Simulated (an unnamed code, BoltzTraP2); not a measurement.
## Carriers in NaScSe2 (invented, CuAu-ordered zincblende type)

Wanted: the gap, valleys, effective masses and constant-relaxation-time transport of NaScSe2 (invented, CuAu-ordered zincblende type).

Method: DFT LDA, scalar-relativistic, plane waves, PAW, in the unnamed code.

## (1) Set-up

Symmetry: P-4m2, No. 115, tetragonal system. The conventional cell has a = 4.695 Å, b = 4.695 Å, c = 6.640 Å, α = 90.00°, β = 90.00°, γ = 90.00°. Nearest to Na lie 4 Se at 2.88 Å. Nearest to Sc lie 4 Se at 2.88 Å. Se has 2 Na at 2.88 Å and 2 Sc at 2.88 Å nearest. Farther neighbours and most contacts between anions are not listed.

## (2) A first look on a coarse mesh

A cheap first run: it tells metal from semiconductor and sets the mesh and the occupations of what follows.

input.yaml reads:

```yaml
crystal:
  lattice:
    - [4.69486, 0.0, 0.0]
    - [0.0, 4.69486, 0.0]
    - [0.0, 0.0, 6.63953]
  atoms:
    - { symbol: Na, position: [0.0, 0.0, 0.0] }
    - { symbol: Sc, position: [0.5, 0.5, 0.5] }
    - { symbol: Se, position: [0.0, 0.5, 0.25] }
    - { symbol: Se, position: [0.5, 0.0, 0.75] }
kpoints:
  mp_grid: { grid: [4, 4, 4] }
hamiltonian:
  xc: lda
scf:
  occupations: { method: gaussian, width: 0.1 }
output:
  forces: true
  stress: true
  eigenvalues: true
```

Command:

```console
dft run input.yaml --threads 2 --pin off --max-ram 5120MiB --backend cpu --events-out ev --progress --plain --runs-dir out
```

Numbers of over 12 decimals in the logs are rounded to 6 here.

The program printed:

```text
Engine: dft, x86_64-unknown-linux-gnu
Pseudopotentials: kind: paw
Pseudopotential: Na, paw, valence charge 9, recommended cutoff 420 eV (normal), Na.paw
Pseudopotential: Sc, paw, valence charge 11, recommended cutoff 420 eV (normal), Sc.paw
Pseudopotential: Se, paw, valence charge 16, recommended cutoff 420 eV (normal), Se.paw
Functional definition: SPW92
  exchange = slater_x
  correlation = pw_c
Crystal: 4 atoms, lattice volume = 146.347 Å³
Basis set: ecut = 420 eV, 2887 PW (Γ)
Bands: 32, of which v1, the nominal top of the filled ones, is band 26 counted from 1 (25 counted from 0)
Symmetry: 8 space group operations
Space group: P-4m2 (ITA 115), of the structure as read, at distance tolerance 5.3e-5 Å
k-points: 18 of 64 (time reversal used)
Non-local potential: Na, projectors of the file, l = 0: 3, l = 1: 2, l = 2: 1
Non-local potential: Sc, projectors of the file, l = 0: 3, l = 1: 2, l = 2: 3, l = 3: 1
Non-local potential: Se, projectors of the file, l = 0: 2, l = 1: 2, l = 2: 3, l = 3: 1
PAW form: soft (Blöchl's): semilocal exchange-correlation on the pseudo side does not see the compensation charge
PAW frozen core: Na, regenerated for the run's functional, and the local potential with it (the file was generated under x = pbe(κ = 0.804, μ = 0.219515), c = pbe(β = 0.066725))
PAW frozen core: Sc, regenerated for the run's functional, and the local potential with it (the file was generated under x = pbe(κ = 0.804, μ = 0.219515), c = pbe(β = 0.066725))
PAW frozen core: Se, regenerated for the run's functional, and the local potential with it (the file was generated under x = pbe(κ = 0.804, μ = 0.219515), c = pbe(β = 0.066725))
PAW one-centre angular grid: Na, 110 points (default); XC on 64 Gauss nodes
PAW one-centre angular grid: Sc, 590 points (default); XC on 64 Gauss nodes
PAW one-centre angular grid: Se, 590 points (default); XC on 64 Gauss nodes
Initial density: superposition of atomic densities (neutral atoms: chi_scale 0, normalization atom), corrected by the library's trained network
Initial wavefunctions: pseudopotential atomic-orbital guess
Functional: x = slater, c = lda
SCF iter   1: F=—  HF=-14326.010809 eV  |F-HF|=—  |Δ(HF+E_count)|=         —  Δρ=4.57e-3  dr2=1.92e-2  ethr=1.77e-3  ⟨swp⟩=5.6  Hψ=2075  notcnv=0
preconditioner: auto → Resta (q_TF=auto, 2.296 Å⁻¹)  ε∞=5.1  [insulator: Δε(μ)=1.904 eV  Ē_g=6.093 eV  σ=0.100 eV  W_gap=1.00  n_scr=28 (ndim 8)  ℏωp=12.3 eV  f_vac=0.234  D(μ)=0.00/eV (n_scr^D=0)  ε∞_Penn≈5.1]
SCF iter   2: F=—  HF=-14326.005406 eV  |F-HF|=—  |Δ(HF+E_count)|=   5.40e-3  Δρ=2.18e-3  dr2=5.37e-3  ethr=3.70e-5  ⟨swp⟩=2.1  Hψ=1148  notcnv=0
SCF iter   3: F=—  HF=-14326.004901 eV  |F-HF|=—  |Δ(HF+E_count)|=   5.06e-4  Δρ=7.32e-4  dr2=1.36e-3  ethr=1.03e-5  ⟨swp⟩=1.1  Hψ=559  notcnv=0
SCF iter   4: F=—  HF=-14326.004976 eV  |F-HF|=—  |Δ(HF+E_count)|=   7.55e-5  Δρ=5.42e-4  dr2=9.47e-4  ethr=2.62e-6  ⟨swp⟩=2.0  Hψ=665  notcnv=0
SCF iter   5: F=—  HF=-14326.004863 eV  |F-HF|=—  |Δ(HF+E_count)|=   1.13e-4  Δρ=1.30e-4  dr2=2.99e-5  ethr=1.82e-6  ⟨swp⟩=2.0  Hψ=624  notcnv=0
SCF iter   6: F=—  HF=-14326.004882 eV  |F-HF|=—  |Δ(HF+E_count)|=   1.94e-5  Δρ=2.75e-5  dr2=1.81e-6  ethr=5.75e-8  ⟨swp⟩=2.0  Hψ=665  notcnv=0
SCF iter   7: F=—  HF=-14326.004883 eV  |F-HF|=—  |Δ(HF+E_count)|=   7.03e-7  Δρ=1.12e-5  dr2=2.85e-7  ethr=3.49e-9  ⟨swp⟩=2.0  Hψ=989  notcnv=0
SCF iter   8: F=-14326.004883 eV  HF=-14326.004883 eV  |F-HF|=1.33e-8  |Δ(HF+E_count)|=   2.86e-7  Δρ=3.53e-6  dr2=2.54e-8  ethr=1.92e-10  ⟨swp⟩=7.1  Hψ=1979  notcnv=0
SCF 1 converged in 8 iterations: F = -14326.004883 eV  dr2 = 2.54e-8
  greatest PAW one-centre occupation: 1.000 electrons in one spin orbital (limit 2), on the Se atom at site 3 (counted from 0), in its partial waves of l = 2
SCF converged after 8 iterations
Free energy (F): -14326.004883 eV
Harris-Foulkes:  -14326.004883 eV  (|F-HF|=1.33e-8)
Internal energy: -14326.004883 eV  (E = F + TS)
E sigma→0 (E₀):  -14326.004883 eV
Fermi energy:    2.759578 eV
--- Per-component energies (eV) ---
  E_band       = -1373.306924
  E_kinetic    = 611.064296
  E_local      = -8513.838025  (includes V_loc(G=0)·N_el)
  E_nonlocal   = -977.987225
  E_hartree    = 3803.282891
  E_xc         = -344.719001
  E_vxc        = -370.337457  (∫ρ·V_xc dr)
  E_paw        = -4807.351130  (= ΣΔE_a)
  E_vpaw       = 271.224080  (= ΣTr[D̂ρ^β])
  E_aug_tail   = -0.001222  (compensation charges beyond the density's cutoff)
  E_ewald      = -4101.336004
  E_core_change = 4.880537  (= ΣΔE_core)
  E_smearing   = -0.000000  (= −TS)
  E_closure    = -0.000000  (closes the sum)
  Σ components = -14326.004883   (vs F -14326.004883, Δ=0.00e0)
--- Forces (eV/Å), atoms counted from 1 ---
  atom   1  Na    -0.00000000     0.00000000     0.00000000
  atom   2  Sc    -0.00000000     0.00000000     0.00000000
  atom   3  Se    -0.00000000     0.00000000     1.67992902
  atom   4  Se     0.00000000     0.00000000    -1.67992902
  max |Σ_I F_I| component: 2.22e-16 eV/Å
--- Stress (GPa, compression-positive) ---
       -7.686657       0.000000      -0.000000
        0.000000      -7.686657       0.000000
       -0.000000       0.000000      -7.141983
  P = ⅓ Tr σ = -7.5051 GPa (-75.051 kbar)
--- Band table (eV; the first three rows and the last of 18) ---
  k-point 0: bands = [... 22 lower, 0.9208, 1.3290, 1.7513, 1.7513, 3.8001, 3.9658, 4.3399, 4.4775, ... 2 higher]
  k-point 1: bands = [... 22 lower, 0.9061, 1.0479, 1.7778, 1.7778, 3.7648, 3.9668, 4.4436, 5.0188, ... 2 higher]
  k-point 2: bands = [... 22 lower, 0.8920, 0.8920, 1.8039, 1.8039, 3.7503, 3.9678, 4.5846, 4.9806, ... 2 higher]
  k-point 17: bands = [... 22 lower, 0.8128, 1.0840, 1.2302, 1.2302, 3.7254, 3.7254, 4.0110, 4.1643, ... 2 higher]
```

Wall time 3.5 s (2 threads of Intel Xeon Platinum 8488C (Sapphire Rapids), shared host); peak memory 0.42 GiB.

A gap read on the k-mesh alone can miss the band edges.

Numbers from this step:

```
free energy                         : -14326.0049 eV
pressure                            : -7.505 GPa
energy per atom                     : -3581.5012 eV
volume per atom                     : 36.59 Å³
VBM k                               : 0, 0, -0.5
CBM k                               : 0.25, 0.25, 0
gap on the ground-state mesh        : 1.914 eV
direct gap on the ground-state mesh : 1.946 eV
```

Force by atom:

```
atom  x (eV/Å)  y (eV/Å)  z (eV/Å)  size
 Na1      0.00      0.00      0.00  0.00
 Sc2      0.00      0.00      0.00  0.00
 Se3      0.00      0.00      1.68  1.68
 Se4      0.00      0.00     -1.68  1.68
```

The cell starts stretched (-7.5 GPa), and the mesh shows a gap of 1.91 eV.

## (3) Rough relaxation

The start is far from rest, so a rough relaxation on the coarse mesh comes first.

Edit input.yaml of step 2 so:

```diff
@@ -20 +20,6 @@
   eigenvalues: true
+relax:
+  adjacent_minimum: "off"
+  f_tol: 0.05
+  max_steps: 80
+  cell: { stress_tol: 0.5 }
```

The program printed:

```text
[...]
Crystal: 4 atoms, lattice volume = 146.347 Å³
Basis set: ecut = 420 eV, 2887 PW (Γ)
Bands: 32, of which v1, the nominal top of the filled ones, is band 26 counted from 1 (25 counted from 0)
Symmetry: 8 space group operations
[...]
k-points: 18 of 64 (time reversal used)
[...]
SCF iter   1: F=—  HF=-14326.010809 eV  |F-HF|=—  |Δ(HF+E_count)|=         —  Δρ=4.57e-3  dr2=1.92e-2  ethr=1.77e-3  ⟨swp⟩=5.6  Hψ=2075  notcnv=0
[...]
SCF iter   8: F=-14326.004883 eV  HF=-14326.004883 eV  |F-HF|=1.33e-8  |Δ(HF+E_count)|=   2.86e-7  Δρ=3.53e-6  dr2=2.54e-8  ethr=1.92e-10  ⟨swp⟩=7.1  Hψ=1979  notcnv=0
SCF 1 converged in 8 iterations: F = -14326.004883 eV  dr2 = 2.54e-8
[...]
relax step   1: F+E_penalty+E_count = -14326.00488338 eV  Δ(F+E_penalty+E_count) = +0.000e0 eV  max|allowed force component| = 1.680e0 eV/Å  Δτ_max = 0.0000 Å  P = -7.505 GPa  Ω = 146.347 Å³  (8 SCF iters, dr2 threshold 1.00e-7 eV, accepted)
Crystal: 4 atoms, lattice volume = 133.286 Å³
Basis set: ecut = 420 eV, 2589 PW (Γ)
[...]
iter 1 solved again at ethr=5.94e-4 eV; its pass at ethr=3.10e-3 eV (dr2=3.09e-1 eV) is discarded
[...]
SCF iter   8: F=-14327.022370 eV  HF=-14327.022370 eV  |F-HF|=1.89e-8  |Δ(HF+E_count)|=   3.43e-7  Δρ=7.31e-6  dr2=8.82e-8  ethr=7.69e-10  ⟨swp⟩=5.0  Hψ=2441  notcnv=0
SCF 2 converged in 8 iterations: F = -14327.022370 eV  dr2 = 8.82e-8
[...]
relax step   2: F+E_penalty+E_count = -14327.02236995 eV  Δ(F+E_penalty+E_count) = -1.017e0 eV  max|allowed force component| = 7.382e-1 eV/Å  Δτ_max = 0.1950 Å  P = -5.250 GPa  Ω = 133.286 Å³  energy of the carried Pulay correction = +8.708e-4 eV  (8 SCF iters, dr2 threshold 4.00e-7 eV, accepted)
Crystal: 4 atoms, lattice volume = 118.082 Å³
Basis set: ecut = 420 eV, 2309 PW (Γ)
[...]
SCF iter   8: F=-14327.384880 eV  HF=-14327.384880 eV  |F-HF|=1.47e-8  |Δ(HF+E_count)|=   1.72e-7  Δρ=6.41e-6  dr2=7.48e-8  ethr=7.69e-10  ⟨swp⟩=5.2  Hψ=2256  notcnv=0
SCF 3 converged in 8 iterations: F = -14327.384880 eV  dr2 = 7.48e-8
relax step   3: F+E_penalty+E_count = -14327.38487975 eV  Δ(F+E_penalty+E_count) = -3.625e-1 eV  max|allowed force component| = 4.237e-1 eV/Å  Δτ_max = 0.1188 Å  P = -0.090 GPa  Ω = 118.082 Å³  energy of the carried Pulay correction = +1.993e-3 eV  (8 SCF iters, dr2 threshold 4.00e-7 eV, accepted)
[...]
relax step   4: F+E_penalty+E_count = -14327.42504593 eV  Δ(F+E_penalty+E_count) = -4.017e-2 eV  max|allowed force component| = 8.601e-2 eV/Å  Δτ_max = 0.0690 Å  P = -0.224 GPa  Ω = 115.986 Å³  energy of the carried Pulay correction = +2.158e-3 eV  (7 SCF iters, dr2 threshold 4.00e-7 eV, accepted)
[...]
relax step   5: F+E_penalty+E_count = -14327.43735931 eV  Δ(F+E_penalty+E_count) = -1.231e-2 eV  max|allowed force component| = 4.812e-2 eV/Å  Δτ_max = 0.0358 Å  P = +0.182 GPa  Ω = 113.833 Å³  energy of the carried Pulay correction = +2.331e-3 eV  (6 SCF iters, dr2 threshold 4.00e-7 eV, accepted)
[...]
relax step   6: F+E_penalty+E_count = -14327.44316462 eV  Δ(F+E_penalty+E_count) = -5.805e-3 eV  max|allowed force component| = 5.861e-2 eV/Å  Δτ_max = 0.0023 Å  P = +0.136 GPa  Ω = 113.899 Å³  energy of the carried Pulay correction = +2.325e-3 eV  (6 SCF iters, dr2 threshold 4.00e-7 eV, accepted)
[...]
relax step   7: F+E_penalty+E_count = -14327.44661081 eV  Δ(F+E_penalty+E_count) = -3.446e-3 eV  max|allowed force component| = 2.836e-3 eV/Å  Δτ_max = 0.0107 Å  P = +0.037 GPa  Ω = 114.515 Å³  energy of the carried Pulay correction = +2.276e-3 eV  (6 SCF iters, dr2 threshold 2.15e-7 eV, accepted)
[...]
SCF iter   5: F=-14327.444834 eV  HF=-14327.444834 eV  |F-HF|=1.13e-10  |Δ(HF+E_count)|=   2.85e-9  Δρ=1.37e-6  dr2=1.50e-9  ethr=7.69e-12  ⟨swp⟩=3.0  Hψ=2052  notcnv=0
SCF 8 converged in 5 iterations: F = -14327.444834 eV  dr2 = 1.50e-9
relax step   8: F+E_penalty+E_count = -14327.44483386 eV  Δ(F+E_penalty+E_count) = +1.777e-3 eV  max|allowed force component| = 2.908e-3 eV/Å  Δτ_max = 0.0000 Å  P = +0.032 GPa  Ω = 114.515 Å³  stress off target by 4.81e-2 GPa  SCF on the basis re-selected at this cell (its energy is not comparable with the rows above)  (5 SCF iters)
basis re-selected at this cell: Δ(F+E_penalty+E_count) = +1.777e-3 eV, ΔP = -0.005 GPa vs the last step (what re-selecting the basis moved, of the pressure what is left beyond the Pulay correction that the steps carried, after the strain that the cell walked since its last selection, with what the two solves' SCF thresholds leave and, on support functions, any second-order correction that the steps lacked; it is no measure of the basis error at this ecutwfc). The dense FFT grid was sized anew with the basis: this SCF ran on 30×30×45 points, the steps before it on 32×32×45, so part of this shift can come from that change (see relax.cell in the input reference). [rest of the remark cut]
SCF converged after 5 iterations
Free energy (F): -14327.444834 eV
[...]
Internal energy: -14327.444834 eV  (E = F + TS)
E sigma→0 (E₀):  -14327.444834 eV
Fermi energy:    4.958154 eV
[...]
--- Forces (eV/Å), atoms counted from 1 ---
  atom   1  Na    -0.00000000     0.00000000     0.00000000
  atom   2  Sc    -0.00000000     0.00000000     0.00000000
  atom   3  Se     0.00000000    -0.00000000    -0.00290808
  atom   4  Se     0.00000000    -0.00000000     0.00290808
  max |Σ_I F_I| component: 1.01e-16 eV/Å
--- Stress (GPa, compression-positive) ---
        0.048086       0.000000      -0.000000
        0.000000       0.048086      -0.000000
       -0.000000      -0.000000      -0.000027
  P = ⅓ Tr σ = 0.0320 GPa (0.320 kbar)
--- Band table (eV; the first three rows and the last of 18) ---
  k-point 0: bands = [... 22 lower, 2.6580, 2.7047, 3.8121, 3.8121, 6.6607, 6.9056, 6.9506, 7.3980, ... 2 higher]
  k-point 1: bands = [... 22 lower, 2.6463, 2.6463, 3.8328, 3.8328, 6.6574, 6.9063, 7.0422, 7.9518, ... 2 higher]
  k-point 2: bands = [... 22 lower, 2.6349, 2.6349, 3.8533, 3.8533, 6.6132, 6.9071, 7.3267, 8.7267, ... 2 higher]
  k-point 17: bands = [... 22 lower, 2.3355, 2.8888, 3.0503, 3.0503, 6.1644, 6.1644, 7.0730, 7.1162, ... 2 higher]
--- Relaxed structure (7 steps of the walk, 7 accepted, 1 SCFs on fresh bases) ---
  F+E_penalty+E_count = -14327.44483386 eV   max|allowed force component| = 2.908e-3 eV/Å   (the final SCF, on the basis selected at the relaxed cell)
  cell:  # Å, volume = 114.5149 Å³
    - [4.142837, 0, 0]
    - [0, 4.142837, 0.0]
    - [0, 0.0, 6.672158]
  atoms:
    - { symbol: Na, position: [0, 0, -5.552030620316069e-19] }
    - { symbol: Sc, position: [0.5, 0.5, 0.5] }
    - { symbol: Se, position: [0, 0.5, 0.282758] }
    - { symbol: Se, position: [0.5, 0, 0.717242] }
```

Run time: 32 s. Hardware: 2 threads; peak memory 0.46 GiB; 61 s of CPU time.

Step by step:

| step | energy less that of the first step (eV) | largest force component (eV/Å) | pressure (GPa) | volume (Å³) |
| --- | --- | --- | --- | --- |
| 1 | 0.0000 | 1.6799 | -7.51 | 146.35 |
| 2 | -1.0175 | 0.7382 | -5.25 | 133.29 |
| 3 | -1.3800 | 0.4237 | -0.09 | 118.08 |
| 4 | -1.4202 | 0.0860 | -0.22 | 115.99 |
| 5 | -1.4325 | 0.0481 | 0.18 | 113.83 |
| 6 | -1.4383 | 0.0586 | 0.14 | 113.90 |
| 7 | -1.4417 | 0.0028 | 0.04 | 114.51 |
| 8* | -1.4400 | 0.0029 | 0.03 | 114.51 |

Relaxation steps marked * repeat the geometry before them on a plane-wave basis chosen anew for their cell, so energy and pressure can jump there.

The run keeps the 8 symmetry operations that it works with, so distortions that break them were not tested.

```csv
"conventional cell, symmetrised",before,after,change
a (Å),4.695,4.143,-11.8 %
b (Å),4.695,4.143,-11.8 %
c (Å),6.640,6.672,+0.5 %
volume (Å³/atom),36.59,28.63,-21.8 %
```

The atoms that moved most (Å, as changes of fractional coordinates times the final cell):

| atom | dx | dy | dz | length |
| --- | --- | --- | --- | --- |
| Se4 | 0.000 | 0.000 | -0.219 | 0.219 |
| Se3 | 0.000 | 0.000 | 0.219 | 0.219 |

Final coordinates:

```xyz
4
Lattice="4.1428 0.0000 0.0000 0.0000 4.1428 0.0000 0.0000 0.0000 6.6722" Properties=species:S:1:pos:R:3 pbc="T T T"
Na    0.0000    0.0000    0.0000
Sc    2.0714    2.0714    3.3361
Se    0.0000    2.0714    1.8866
Se    2.0714    0.0000    4.7856
```

This step gave:

| Item | Value |
| --- | --- |
| free energy | -14327.4448 eV |
| pressure | 0.03205 GPa |
| energy per atom | -3581.8612 eV |
| volume per atom | 28.63 Å³ |
| CBM k | -0.5, -0.5, 0 |
| gap on the ground-state mesh | 2.210 eV |
| direct gap on the ground-state mesh | 2.760 eV |

The relaxation ends with a largest force component of 0.0029 eV/Å and a pressure of 0.03 GPa.

(Continued in part 2 of 3.)

[Launcher and loader lines and one remark on files are left out of these logs.]

[Logs are printed without paths, hosts, clocks, repeated set-up lines and the standing remarks that a program may print on its own settings, such as how far it seeks lower states.]

[Hosts, paths, dates, database ids (printed as entryN), source tags and the programs' standing remarks are cut or masked in the printed files.]
